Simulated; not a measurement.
# Simulated STM of Mo(100)-p(2x2)-Sb, bridge site, part 2 of 3

Wanted: filled- and empty-state images of Mo(100)-p(2x2)-Sb, bridge site.

Plane-wave DFT, LDA, built-in PAW (the session's first sound run).

So far, work function, upper face (eV): step 2 (relaxing the slab) 4.91.

## 3. Band densities for the images

This step: plane-wave DFT, LDA, built-in PAW; Tersoff-Hamann images.

In the Tersoff-Hamann model the current follows the density of the states between the Fermi level and the bias, at the tip's place. That density is a faint tail, so the mesh is dense, empty bands are added and converged tightly, and narrow windows give the spectrum.

input.yaml

```yaml
crystal:
  lattice:
    - [6.3, 0.0, 0.0]
    - [0.0, 6.3, 0.0]
    - [0.0, 0.0, 25.839226457]
  atoms:
    - { symbol: Mo, position: [0.0, 0.0, 0.328957216] }
    - { symbol: Mo, position: [0.0, 0.5, 0.328957216] }
    - { symbol: Mo, position: [0.5, 0.0, 0.328957216] }
    - { symbol: Mo, position: [0.5, 0.5, 0.328957216] }
    - { symbol: Mo, position: [0.25, 0.25, 0.3899110531] }
    - { symbol: Mo, position: [0.25, 0.75, 0.3899110531] }
    - { symbol: Mo, position: [0.75, 0.25, 0.3899110531] }
    - { symbol: Mo, position: [0.75, 0.75, 0.3899110531] }
    - { symbol: Mo, position: [-0.0014829123, 0.0, 0.4475372778] }
    - { symbol: Mo, position: [-0.0008123331, 0.5, 0.4483407609] }
    - { symbol: Mo, position: [0.5014829123, 0.0, 0.4475372778] }
    - { symbol: Mo, position: [0.5008123331, 0.5, 0.4483407609] }
    - { symbol: Mo, position: [0.25, 0.247514585, 0.5084413367] }
    - { symbol: Mo, position: [0.25, 0.752485415, 0.5084413367] }
    - { symbol: Mo, position: [0.75, 0.2546581284, 0.5095938643] }
    - { symbol: Mo, position: [0.75, 0.7453418716, 0.5095938643] }
    - { symbol: Mo, position: [-0.0193770427, 0.0, 0.5629772112] }
    - { symbol: Mo, position: [0.0371341345, 0.5, 0.5645886401] }
    - { symbol: Mo, position: [0.5193770427, 0.0, 0.5629772112] }
    - { symbol: Mo, position: [0.4628658655, 0.5, 0.5645886401] }
    - { symbol: Sb, position: [0.25, 0.0, 0.6412983782] }
kpoints:
  mp_grid: { grid: [10, 10, 1] }
hamiltonian:
  xc: lda
scf:
  occupations: { method: fermi_dirac, width: 0.05 }
  convergence: { dr2_threshold: 1.0e-09 }
  n_extra_bands: 39
efield:
  axis: 3
  dipole_correction: true
  ramp_position: 0.97
  ramp_width: 0.06
output:
  band_densities:
    - { e_range: [-0.1, 0] }
    - { e_range: [-0.5, 0] }
    - { e_range: [-1.0, 0] }
    - { e_range: [0, 0.1] }
    - { e_range: [0, 0.5] }
    - { e_range: [0, 1.0] }
    - { e_range: [-2.0, -1.8] }
    - { e_range: [-1.8, -1.6] }
    - { e_range: [-1.6, -1.4] }
    - { e_range: [-1.4, -1.2] }
    - { e_range: [-1.2, -1.0] }
    - { e_range: [-1.0, -0.8] }
    - { e_range: [-0.8, -0.6] }
    - { e_range: [-0.6, -0.4] }
    - { e_range: [-0.4, -0.2] }
    - { e_range: [-0.2, 0.0] }
    - { e_range: [0.0, 0.2] }
    - { e_range: [0.2, 0.4] }
    - { e_range: [0.4, 0.6] }
    - { e_range: [0.6, 0.8] }
    - { e_range: [0.8, 1.0] }
    - { e_range: [1.0, 1.2] }
    - { e_range: [1.2, 1.4] }
    - { e_range: [1.4, 1.6] }
    - { e_range: [1.6, 1.8] }
    - { e_range: [1.8, 2.0] }
  band_residual_tolerance: 0.0001
  dos: { projected: true, e_range: [-5, 4] }
  write_potential: true
  write_density: true
  volumetric_format: npy
```

Started as:

```
$ dft run input.yaml --threads 4 --pin off --max-ram 12288MiB --backend cpu --events-out ev --progress --plain --runs-dir out
```

Numbers of over 12 decimals in the logs are rounded to 6 here.

What it wrote:

```text
[...]
Crystal: 21 atoms, lattice volume = 1025.559 Å³
Basis set: ecut = 420 eV, 20059 PW (Γ)
Bands: 187, of which v1, the nominal top of the filled ones, is band 148 counted from 1 (147 counted from 0)
Symmetry: 4 space group operations
[...]
k-points: 36 of 100
[...]
SCF iter   1: F=—  HF=-103175.040670 eV  |F-HF|=—  |Δ(HF+E_count)|=         —  Δρ=9.18e-3  dr2=4.35e0  ethr=1.77e-3  p=-0.012 e·Å  D=-2.15e-3 V/Å  ΔV_dip=0.06 eV  dr2_dipole=5.07e-2  V_vac-E_F(+/−)=4.34/4.29 eV  ⟨swp⟩=9.3  Hψ=32265  notcnv=0  defer=138
[...]
SCF iter  12: F=-103174.752230 eV  HF=-103174.752230 eV  |F-HF|=4.51e-10  |Δ(HF+E_count)|=  9.75e-10  Δρ=1.76e-7  dr2=7.04e-10  ethr=1.00e-12  p=-0.127 e·Å  D=-2.23e-2 V/Å  ΔV_dip=0.58 eV  dr2_dipole=6.72e-11  V_vac-E_F(+/−)=4.90/4.33 eV  ⟨swp⟩=18.5  Hψ=26560  notcnv=0
SCF 1 converged in 12 iterations: F = -103174.752230 eV  dr2 = 7.04e-10
[...]
NSCF: frozen V_eff on 36 k-points
efield: sawtooth ramp at fractional position 0.9700 (kept from the solve that this one continues, or follows in the run), width 0.0600; the density the first Hamiltonian is built on has a dipole p = -0.127 e·Å; the dipole correction subtracts the counter field D = -2.23e-2 V/Å, which shifts the + side's vacuum level by +0.58 eV against the − side's; the planar-averaged density in the ramp window peaks in size at 2.0e-6 e/Å³
[...]
SCF converged after 12 iterations
Free energy (F): -103174.752230 eV
[...]
Internal energy: -103174.559575 eV  (E = F + TS)
E sigma→0 (E₀):  -103174.655902 eV
Entropy (-TS):   -0.192655 eV (-9.174 meV/atom)
Fermi energy:    3.566686 eV
Dipole field:    D = -0.022325 V/Å  (p = -0.126531 e·Å, saw-weighted, corrected)
Work function:   Φ+ = 4.9045 eV   Φ− = 4.3277 eV
[...]
--- Band table (eV; the first three rows and the last of 36) ---
  k-point 0: bands = [... 144 lower, 3.3950, 3.4796, 3.4994, 3.6497, 3.7804, 3.8752, 3.9136, 4.2412, ... 35 higher]
  k-point 1: bands = [... 144 lower, 3.4478, 3.5069, 3.6156, 3.7104, 3.7334, 3.7764, 3.9671, 4.1193, ... 35 higher]
  k-point 2: bands = [... 144 lower, 3.5056, 3.5815, 3.5934, 3.6766, 3.7936, 3.8180, 3.8618, 4.1447, ... 35 higher]
  k-point 35: bands = [... 144 lower, 3.1388, 3.2576, 3.2607, 3.2613, 3.2632, 3.4984, 3.4999, 3.5165, ... 35 higher]
--- Band densities, each state counted as filled ---
  window                                       electrons  max residual (eV)  cut levels
  e_range: [-0.1, 0]                            2.540000             3.7e-6           0
  e_range: [-0.5, 0]                           10.520000             3.7e-6           0
  e_range: [-1, 0]                             22.560000             3.7e-6           0
  e_range: [0, 0.1]                             2.460000             1.3e-5           0
  e_range: [0, 0.5]                            10.260000             3.1e-5           0
  e_range: [0, 1]                              22.440000             3.4e-5           0
  e_range: [-2, -1.8]                           5.500000             2.1e-6           0
  e_range: [-1.8, -1.6]                         4.720000             1.6e-6           0
  e_range: [-1.6, -1.4]                         4.840000             2.1e-6           0
  e_range: [-1.4, -1.2]                         4.700000             1.9e-6           0
  e_range: [-1.2, -1]                           4.800000             2.0e-6           0
  e_range: [-1, -0.8]                           4.920000             2.1e-6           0
  e_range: [-0.8, -0.6]                         4.560000             2.1e-6           0
  e_range: [-0.6, -0.4]                         5.220000             2.1e-6           0
  e_range: [-0.4, -0.2]                         3.080000             2.1e-6           0
  e_range: [-0.2, 0]                            4.780000             3.7e-6           0
  e_range: [0, 0.2]                             4.140000             2.4e-5           0
  e_range: [0.2, 0.4]                           4.500000             3.1e-5           0
  e_range: [0.4, 0.6]                           4.460000             3.3e-5           0
  e_range: [0.6, 0.8]                           4.160000             3.1e-5           0
  e_range: [0.8, 1]                             5.180000             3.4e-5           0
  e_range: [1, 1.2]                             5.480000             4.2e-5           0
  e_range: [1.2, 1.4]                           7.440000             4.3e-5           0
  e_range: [1.4, 1.6]                           7.060000             3.6e-5           0
  e_range: [1.6, 1.8]                           5.960000             1.8e-5           0
  e_range: [1.8, 2]                             6.200000             3.1e-6           0
```

Wall time 17 min (4 threads of Arm Neoverse V1, shared host); peak memory 8.4 GiB.

Numbers from this step:

- energy at zero smearing: -103174.6559 eV
- work function, upper face: 4.905 eV
- work function, lower face: 4.328 eV
- dipole along the normal: -0.1265 e·Å
- decay constant at -0.1 V: 1.244 Å⁻¹
- decay constant at -0.5 V: 1.264 Å⁻¹
- decay constant at -1 V: 1.301 Å⁻¹
- decay constant at +0.1 V: 1.217 Å⁻¹
- decay constant at +0.5 V: 1.218 Å⁻¹
- decay constant at +1 V: 1.148 Å⁻¹
- step between the vacuum levels: 0.5769 eV

Tip height over the top atom over a1 and a2. Constant current at the density 8.081e-06 e/Å^3, sample bias +0.5 V.

Ten even steps from '0' (2.60 Å) to '9' (4.05 Å):
```
78899999998765421123456
78899999988765321112456
67899999988764321112356
67888999887654311012345
56788888877653210001245
56677777776543100001234
45667777665432100000123
34556666554321100000123
33455555544321000000112
23344444443221000000012
23344444433211000000012
22334444433211000000011
23344444433211000000012
23445555443221000000012
34455665554321000000112
44566666655432100000123
45677777765532100000134
56778888776543210001235
67788888877654210001345
67889999887654321012356
77899999988765321112456
78899999998765321113456
78899999998765421123456
```
Columns: a1 from 0 to 0.978; rows upwards: a2 from 0 to 0.978.

Tip height over the top atom over a1 and a2. Constant current at the density 2.851e-05 e/Å^3, sample bias +1 V.

Ten even steps from '0' (2.56 Å) to '9' (4.02 Å):
```
78899999998765320012456
78899999988765320012356
67899999988764310002356
67889999887654310001346
67788888877654210001345
56778888776543210001235
55677777766543100001234
45666776665432100001234
44566666655432100000123
34555665554332100000123
34455555544332100000123
34455555544322100000123
34455555554332100000123
34556666554432100000123
45566666655432100001123
45667777665542100001234
56677887776543210001234
56788888877653210001245
67888998887654210001345
67889999987754310002356
78899999988764310012356
78899999998765320012456
78899999998765320012456
```
Columns: a1 from 0 to 0.978; rows upwards: a2 from 0 to 0.978.

Tip height over the top atom over a1 and a2. Constant current at the density 9.700e-06 e/Å^3, sample bias -0.5 V.

Ten even steps from '_' (2.30 Å) to '@' (4.00 Å):
```
%%%%@@@@@@@@@@@@@@@@%%%%##**++==----====****##
%%%%@@@@@@@@@@@@@@@@%%%%##**++==------==++**##
##%%%%@@@@@@@@@@@@@@%%####**++==------==++**##
##%%%%%%@@@@@@@@@@%%%%##****++==--::--==++**##
####%%%%%%%%%%%%%%%%####**++==--::::::--==++**
**####%%%%%%%%%%%%####**++++==::::..::--==++**
++**################****++==--::......::--==++
++++****########******++==--::....__..::--====
==++++**************++====--::..______..::--==
====++++********++++++==--::..________..::::--
--==++++++++++++++++====--::..__________..::--
--==++++++++++++++++==----::..__________..::--
--==++++++****++++++====--::..________....::--
==++++************++++==--::::..______..::--==
++++******####******++++==--::..______..::--==
++****############****++++==--::......::--==++
****####%%%%%%%%######**++==--::....::::==++++
**####%%%%%%%%%%%%%%##****++==--::::::--==++**
####%%%%@@@@@@@@%%%%%%##**++==--::::--==++****
##%%%%@@@@@@@@@@@@%%%%####**++==------==++**##
##%%@@@@@@@@@@@@@@@@%%%%##**++==------==++**##
%%%%@@@@@@@@@@@@@@@@%%%%##**++==------==++**##
%%%%@@@@@@@@@@@@@@@@%%%%##**++==----==++****##
```
Columns: a1 from 0 to 0.978; rows upwards: a2 from 0 to 0.978.

Tip height over the top atom over a1 and a2. Constant current at the density 2.875e-05 e/Å^3, sample bias -1 V.

Ten even steps from '0' (2.16 Å) to '9' (4.04 Å):
```
88999999998876654445677
88999999998876554445677
78899999998876544345567
78889999988776543334567
77888888887765433234556
67778888877655432223456
56677777776554322122345
55666666665543211112334
44555665554432210001233
33445555444322100000123
23344444433221100000112
23344444433221000000112
33444444443321100000122
34455555544332110001123
45566666655443211011234
56667777666544321112345
66777887776654332223455
67788888887665432233456
77888999888766543334567
78899999988776543344567
88999999998876544345667
88999999998876654445677
88999999998877654445677
```
Columns: a1 from 0 to 0.978; rows upwards: a2 from 0 to 0.978.

Density over a1 and a2. Constant height 3.5 Å over the top atom, sample bias +0.1 V.

Ten even steps from '0' (0.26 × 1e-6 e/Å³) to '9' (9.97 × 1e-6 e/Å³):
```
34679999864321000000012
24578998764321000000012
23567887654211000000012
23456666543211000000011
12345555432210000000001
12233443322110000000001
11222332221100000000000
01112222111000000000000
00111111110000000000000
00011111100000000000000
00001111000000000000000
00000111000000000000000
00001111100000000000000
00011111110000000000000
00111111111000000000000
01122222211100000000000
11223333321100000000001
12334444432110000000001
22345665543210000000011
23456777653211000000012
24568888754321000000012
34578999764321000000012
34679999864321000000012
```
Columns: a1 from 0 to 0.978; rows upwards: a2 from 0 to 0.978.

Table of local density of states 4 A over the top atom by energy, zero at the Fermi level; values in e/(Å³ eV):

| energy (eV) | mean over the cell | over Sb (atom 21) |
| --- | --- | --- |
| -1.90 | 2.2e-6 | 7.8e-6 |
| -1.70 | 3.3e-6 | 1.3e-5 |
| -1.50 | 6.5e-6 | 2.7e-5 |
| -1.30 | 4.3e-6 | 1.6e-5 |
| -1.10 | 7.5e-6 | 2.7e-5 |
| -0.90 | 8.5e-6 | 3.9e-5 |
| -0.70 | 1.0e-5 | 4.8e-5 |
| -0.50 | 1.0e-5 | 3.8e-5 |
| -0.30 | 5.7e-6 | 2.1e-5 |
| -0.10 | 4.2e-6 | 1.5e-5 |
| -0.05 | 4.3e-6 | 1.5e-5 |
| 0.05 | 6.6e-6 | 2.5e-5 |
| 0.10 | 4.6e-6 | 1.7e-5 |
| 0.30 | 5.5e-6 | 2.2e-5 |
| 0.50 | 8.7e-6 | 3.3e-5 |
| 0.70 | 1.2e-5 | 3.4e-5 |
| 0.90 | 1.5e-5 | 4.6e-5 |
| 1.10 | 1.2e-5 | 4.3e-5 |
| 1.30 | 2.7e-5 | 1.1e-4 |
| 1.50 | 1.9e-5 | 6.8e-5 |
| 1.70 | 1.2e-5 | 2.2e-5 |
| 1.90 | 1.5e-5 | 4.0e-5 |

States from 0 to 0.1 eV. The planar mean of the window's density by height over the top atom:

| height over the top atom (Å) | planar mean of the window's density (e/Å³) |
| --- | --- |
| 1.50 | 2.3e-4 |
| 1.75 | 1.4e-4 |
| 2.00 | 8.0e-5 |
| 2.25 | 4.5e-5 |
| 2.50 | 2.5e-5 |
| 2.75 | 1.4e-5 |
| 3.00 | 7.5e-6 |
| 3.25 | 4.1e-6 |
| 3.50 | 2.2e-6 |
| 3.75 | 1.2e-6 |
| 4.00 | 6.6e-7 |
| 4.25 | 3.6e-7 |
| 4.50 | 2.0e-7 |
| 4.75 | 1.1e-7 |
| 5.00 | 5.8e-8 |
| 5.25 | 3.2e-8 |
| 5.50 | 1.7e-8 |
| 5.75 | 9.6e-9 |
| 6.00 | 5.3e-9 |
| 6.25 | 2.9e-9 |
| 6.50 | 1.6e-9 |
| 6.75 | 8.8e-10 |
| 7.00 | 4.8e-10 |
| 7.25 | 2.7e-10 |

Projected DOS per atom over height of the atomic layer and energy from the Fermi level. Layers: Mo4 Mo4 Mo4 Mo4 Mo4 Sb from below.

Values in states/eV, 22 rows by 6 columns, each cell a mean:
```
0.93 1.38 1.99 1.46 1.27 0.65
1.00 1.38 1.71 1.54 1.37 0.68
1.93 1.64 1.61 1.64 1.46 0.52
2.10 1.51 1.52 1.30 1.21 0.53
1.56 0.96 1.23 0.84 1.07 0.61
1.54 0.63 0.96 0.60 1.32 0.48
1.89 0.58 0.72 0.50 1.37 0.46
2.36 0.44 0.60 0.44 1.07 0.55
2.24 0.52 0.47 0.63 1.42 1.52
1.59 0.83 0.53 0.90 1.77 1.45
1.43 0.78 0.75 0.81 1.56 1.32
1.30 0.91 1.12 0.94 1.25 1.28
1.40 1.21 1.12 1.05 1.43 1.19
1.54 1.33 1.07 1.23 1.69 0.86
1.13 1.24 0.79 1.04 0.99 0.33
1.22 2.02 1.27 1.86 1.21 0.39
0.91 1.59 1.68 1.55 1.13 0.46
1.31 1.95 1.82 1.92 1.45 0.65
0.43 0.99 1.23 1.20 0.95 0.34
0.36 1.05 1.28 1.05 0.50 0.08
0.39 1.28 1.70 1.33 0.52 0.10
0.27 0.90 1.29 1.09 0.40 0.08
```
Columns: height of the atomic layer (Å) from 8.5 to 16.6 (not evenly spaced); rows upwards: energy from the Fermi level (eV) from -4.97 to 2.31.

Band density in the ca plane at fractional y = 0.000, with atoms of Mo and Sb within 0.2 Å of it.

Ten steps, logarithmic in the rise over the least value, from '0' (0.000 Å⁻³) to '9' (0.055 Å⁻³), each cell a mean:
```
79999632367776323578775321000000000000000000
78888632356554222466764321000000000000000000
67655422344332212344554311000000000000000000
66543222334321112233443211000000000000000000
66543222334321112233443211000000000000000000
77665422344332212344554311000000000000000000
78888632356564222466764321000000000000000000
79999632367776323678775321000000000000000000
68998631367775334688764321110000000000000000
79999631366665324676654322221100000000000000
77777522344454323454333321232100000000000000
66544322333333222333233223233210000000000000
56543223333222222322223234233210000000000000
66554322333333222333233222233210000000000000
78777521344454323454433321232100000000000000
79999631366665324676654321221100000000000000
68998631367775334688764321110000000000000000
```
Columns run along c (16.0 Å, from fractional 0.29 to 0.91 of the cell), rows up along a (6.3 Å). Atoms in or near the plane, at fractional coordinates: Mo at (0.33, 0.00), Mo at (0.33, 0.50), Mo at (0.45, 0.00), Mo at (0.45, 0.50), Mo at (0.56, 0.98), Mo at (0.56, 0.52), Sb at (0.64, 0.25).

Band density in the ca plane at fractional y = 0.000, with atoms of Mo and Sb within 0.2 Å of it.

Ten steps, logarithmic in the rise over the least value, from '0' (0.00 Å⁻³) to '9' (0.21 Å⁻³), each cell a mean:
```
79999642467776433588875443221000000000000000
78998632356554333467875432110000000000000000
67776432344433334456665421100000000000000000
66654223333322334445554321100000000000000000
66654323333322334445554321100000000000000000
67776432344433334456665422100000000000000000
78998632356654333467875432110000000000000000
79999642467776433588865443221000000000000000
78999642467776434788864444432100000000000000
79999632356665334687755555543210000000000000
78887532344554323455555554554210000000000000
66654322334444333333445445454310000000000000
56653223334444333333345356444321000000000000
66664322334444333333445445454310000000000000
78887532344554323555555555554210000000000000
79999632356665334688755555543210000000000000
78999642467776434788864444432100000000000000
```
Columns run along c (16.0 Å, from fractional 0.29 to 0.91 of the cell), rows up along a (6.3 Å). Atoms in or near the plane, at fractional coordinates: Mo at (0.33, 0.00), Mo at (0.33, 0.50), Mo at (0.45, 0.00), Mo at (0.45, 0.50), Mo at (0.56, 0.98), Mo at (0.56, 0.52), Sb at (0.64, 0.25).

Band density in the ca plane at fractional y = 0.000, with atoms of Mo and Sb within 0.2 Å of it.

Ten steps, logarithmic in the rise over the least value, from '0' (0.00 Å⁻³) to '9' (0.37 Å⁻³), each cell a mean:
```
89999743467776444799986543321100000000000000
79998643356655444688986432211000000000000000
67776533344444444567775432110000000000000000
56654323333344445566765432100000000000000000
56654323333344445566765432100000000000000000
67776533344444444567775432110000000000000000
79998643356665444688986432211000000000000000
79999743467776444799986543321100000000000000
79999753467775445799876555443210000000000000
79999753467665445798876666654311000000000000
68887643345554334666666655665421000000000000
56655433334444333444566556566431000000000000
56554323334444333333466567566431000000000000
66665433334444333444566555566431000000000000
78887643345554334676666655665421000000000000
79999753467665445798876666554311000000000000
79999753467775445799876555443210000000000000
```
Columns run along c (16.0 Å, from fractional 0.29 to 0.91 of the cell), rows up along a (6.3 Å). Atoms in or near the plane, at fractional coordinates: Mo at (0.33, 0.00), Mo at (0.33, 0.50), Mo at (0.45, 0.00), Mo at (0.45, 0.50), Mo at (0.56, 0.98), Mo at (0.56, 0.52), Sb at (0.64, 0.25).

By hand: a state at energy E under a flat barrier decays with κ = 0.512 √(barrier in eV) Å⁻¹. For the window at +0.1 V the mean barrier is 4.90 − (+0.05) = 4.85 eV, so κ = 1.13 Å⁻¹ for states at the zone centre; the fit gives 1.22 Å⁻¹. It is larger, as for states with momentum along the surface, which decay faster.

Over the biases and setpoints the corrugation runs from 1.4 to 1.9 Å.

(Part 2 of 3 ends here.)

[Logs are printed without paths, hosts, clocks, repeated set-up lines and the standing remarks that a program may print on its own settings, such as how far it seeks lower states.]

[Hosts, paths, dates, database ids (printed as entryN), source tags and the programs' standing remarks are cut or masked in the printed files.]
